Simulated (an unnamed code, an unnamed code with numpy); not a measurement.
# Carriers in SiC (4H polytype, cell built by hand), part 4 of 4

Aim: where do the bands of SiC (4H polytype, cell built by hand) have their extrema, how heavy are electrons and holes, and what Seebeck coefficient follows?

unnamed code; DFT r2SCAN, scalar-relativistic, plane waves, PAW; PAW set soft_1.

So far. Step 5 (Band mesh and path): On this path the gap is indirect, 2.59 eV, with the valence top at Γ and the conduction bottom at M. The least direct gap is 3.78 eV. Step 6 (Curvature at the band edges): The refined gap is 2.595 eV, 119 meV under the value on the ground-state mesh, which misses an extremum.

## (7) Transport from the interpolated bands (continued)

Mean of the diagonal. Seebeck coefficient against p-type doping:

```
p-type doping (cm^-3)  300 K (μV/K)  600 K (μV/K)  900 K (μV/K)
               1.0e17           806           891           939
               1.0e18           608           693           741
               3.0e18           513           598           646
               1.0e19           410           495           542
               3.0e19           317           400           448
               1.0e20           218           298           345
               3.0e20           136           208           253
               1.0e21          66.4           118           157
```

Table of density of states by energy, zero at the valence-band maximum; read off at these points:

```
energy (eV)  density of states (states/eV/cell)
      -1.40                                3.82
      -1.20                                3.40
      -1.00                                2.58
      -0.80                                1.92
      -0.60                                1.74
      -0.40                                1.32
      -0.20                               0.852
       0.00                                0.09
       0.20                                   0
       0.40                                   0
       0.60                                   0
       0.80                                   0
       1.00                                   0
       1.20                                   0
       1.40                                   0
       1.60                                   0
       1.80                                   0
       2.00                                   0
       2.20                                   0
       2.40                                   0
       2.60                               0.017
       2.80                               0.336
       3.00                               0.668
       3.20                               0.876
       3.40                                1.08
       3.60                                1.17
       3.80                                1.58
       3.94                                2.75
       4.00                                2.43
```

Settings: bands on 18×18×6 points, 984 star functions (5 a point), sums on 120×120×33; no shift of the gap.

The thermal density-of-states mass of electrons, 0.75 mₑ, agrees with 0.74 mₑ from the curvature and the valley count.

## (8) Outcome

| Quantity | Value |
| --- | --- |
| gap | 2.595 eV, indirect |
| valence-band maximum | Γ |
| conduction-band minimum | M |
| electron masses (mₑ) | 0.277, 0.308, 0.537 |
| electron valleys | 3 |
| hole masses along [100], from the top branch down (mₑ) | 3.19, 0.297, 1.4 |
| hole masses along [001], from the top branch down (mₑ) | 1.55, 1.55, 0.195 |
| Seebeck coefficient at 300 K, n-type 1e19 cm⁻³ (x, y, z) | -266, -266, -259 µV/K |
| Seebeck coefficient at 300 K, p-type 1e19 cm⁻³ (x, y, z) | 407, 407, 416 µV/K |

**Reading.** SiC (4H polytype, cell built by hand) has an indirect gap of 2.60 eV at this level, from Γ to M, with conductivity masses of 0.34 mₑ (from the curvature) for electrons and 1.3 mₑ (thermal average) for holes. The conduction valley is anisotropic: its heaviest mass is 1.9 times its lightest. The valence top is 2-fold degenerate, so holes have several branches whose masses depend on direction. At 1e20 cm⁻³ and 300 K the power factor over τ is larger for holes, by a factor of 1.3; equal relaxation times are assumed, which favours heavy bands. Between 1e17 and 1e18 cm⁻³ the Seebeck coefficient of holes falls by 198 µV/K, the (k/e) ln 10 = 198 µV/K a decade of a non-degenerate gas. Semilocal functionals usually give gaps that are too small, and light masses that are too light along with them. The PAW files were made for PBE, whichever functional acts on the valence electrons. The cell was built by hand with ideal stacking and relaxed free-standing, without a substrate.

Measured cost of this study's runs, whether or not they are used above (unnamed code, r2SCAN, SiC, 8 atoms, cutoff 500 eV), all on 4 threads of Intel Xeon at 2.50GHz (Skylake/Cascade Lake), shared host:

| run | k-mesh | dense mesh | runs | wall time |
| --- | --- | --- | --- | --- |
| SCF | 6×6×2 | – | 1 | 10 s |
| cell relaxation | 9×9×2 | – | 2 | 22 to 59 s each |
| SCF, dense-mesh levels and bands, from a saved state | 9×9×2 | 18×18×6 | 1 | 32 s |
| SCF and states at listed k-points, from a saved state | 9×9×2 | – | 1 | 21 s |

Each time is that of one step. Some steps read the files of earlier runs, which need not all be listed here.

[Launcher and loader lines and one remark on files are left out of these logs.]

[Logs are printed without paths, hosts, clocks, repeated set-up lines and the standing remarks that a program may print on its own settings, such as how far it seeks lower states.]

[Hosts, paths, dates, database ids (printed as entryN), source tags and the programs' standing remarks are cut or masked in the printed files.]
